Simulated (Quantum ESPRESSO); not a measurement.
# Voltage at the next charge: Zr(0001), 4 layers, one monolayer of S on fcc sites against an electrode

Method. Quantum ESPRESSO 7.5, PBE, GBRV ultrasoft; ESM with bc3, a metal electrode 6.17 Å above the top atoms; cell area 9.035 Å²; ions fixed. V is the potential energy of an electron at the electrode over the slab's Fermi level, divided by e, so that it equals the work function at zero charge; positive charge removes electrons.

```tsv
charge (e a cell)	V (V)
0	5.770
0.0136	7.171
0.0271	8.568
```

One more run was made and is withheld. What is V at a charge of 0.0542 e, and what capacitance do the rows imply?

**Worked estimate.** The last two rows give dV/dq = (8.568 − 7.171)/(0.0271 − 0.0136) = 103.5 V/e, so C = 1602/(9.035 × 103.5) = 1.71 µF/cm², an effective gap of 8.854/1.71 = 5.17 Å. At constant C, V = 8.568 + 103.5 × 0.0271 = 11.37 V.

**Check.** V = 11.388 V; the estimate misses by −0.02 V, 0.6 % of the step. Over the three intervals C goes 1.72, 1.71 and 1.70 µF/cm².

**Limits.** Vacuum fills the gap; a dielectric or electrolyte would change C. The slab is thin.

Measured cost of this study's runs, whether or not they are used above (Quantum ESPRESSO's pw.x, SCF, PBE, Zr4S, 5 atoms, k-mesh 12×12×1, cutoff 40 Ry): 4 runs, 79 s to 2 min each, on 4 MPI ranks of Arm Neoverse V2, shared host.

[Logs are printed without paths, hosts, clocks, repeated set-up lines and the standing remarks that a program may print on its own settings, such as how far it seeks lower states.]
